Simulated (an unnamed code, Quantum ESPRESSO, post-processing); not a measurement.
Ballistic transmission: vacuum gap of 4.0 Å between two Pb(111) faces. The cell holds 12 atoms: 12 Pb. Its edges and angles: a = 3.557 Å, b = 3.557 Å, c = 35.945 Å, α = 90.0°, β = 90.0°, γ = 60.0°. It derives from Pb. Regions: left lead, 6 atoms (6 Pb); right lead, 6 atoms (6 Pb). The structure is stacked along c, and the current runs across the ab planes. The calculation used plane-wave DFT, PBE, GBRV ultrasoft pseudopotentials (and 3 further levels or steps) in Quantum ESPRESSO 7.5, the unnamed code and post-processing, with cutoff 40 Ry, smearing, Marzari-Vanderbilt smearing, smearing width 0.01 Ry, SCF threshold 1.00e-7 Ry, gbrv-pbe-1.5 potentials, 8×8×1 k-mesh, mpi ranks 4, pools 4, omp threads 1 in one of its runs. The conductance from T at the Fermi level, a cell (G₀ = 2e²/h) is 0.660 G₀. The conductance per area is 466 S/μm², the lead channels per spin are 1.34 and the the same conductance by the unnamed code is 0.664 G₀. The junction conducts 0.660 G₀ a cell at the Fermi level (PBE, GBRV ultrasoft). At the Fermi level the junction passes 49 % of what the leads offer. The unnamed code finds a step of 170 meV across the lead's period inside the junction cell: the lead is too short to be bulk-like, which bears on both codes. The mean rests on 19 distinct points, the heaviest weighing 0.08, and the mesh was not tested, so even the second digit is unsure. The geometry is as built, not relaxed, and the leads are short. Semilocal functionals lack the image potential in a vacuum gap. Spin-orbit coupling is left out; depending on the atoms that carry the levels of interest, it can split and shift them by tenths of an eV to an eV or more.

```xyz
12
Lattice="3.5567 0.0000 0.0000 1.7784 3.0802 0.0000 0.0000 0.0000 35.9448" Properties=species:S:1:pos:R:3 pbc="T T T"
Pb    0.0000    0.0000    0.0000
Pb    1.7784    1.0267    2.9041
Pb    3.5567    2.0535    5.8081
Pb    0.0000    0.0000    8.7122
Pb    1.7784    1.0267   11.6163
Pb    3.5567    2.0535   14.5204
Pb    0.0000    0.0000   18.5204
Pb    1.7784    1.0267   21.4244
Pb    3.5567    2.0535   24.3285
Pb    0.0000    0.0000   27.2326
Pb    1.7784    1.0267   30.1366
Pb    3.5567    2.0535   33.0407
```

Measured cost of this study's runs, whether or not they are used above (PBE, Pb, 12 atoms), on shared hosts:

| program | run | k-mesh | cutoff | hardware | wall time |
| --- | --- | --- | --- | --- | --- |
| unnamed code | SCF and transmission | 8×8×1 | 420 eV | 4 threads of Arm Neoverse V2 | 21 s |

Each time is that of one step. Some steps read the files of earlier runs, which need not all be listed here.

[Logs are printed without paths, hosts, clocks, repeated set-up lines and the standing remarks that a program may print on its own settings, such as how far it seeks lower states.]

[Hosts, paths, dates, database ids (printed as entryN), source tags and the programs' standing remarks are cut or masked in the printed files.]

[Maps of the electrostatic potential energy from the unnamed code leave out the sawtooth potential of an applied field or a dipole correction, so their vacuum need not be flat; planar profiles and work functions include it.]
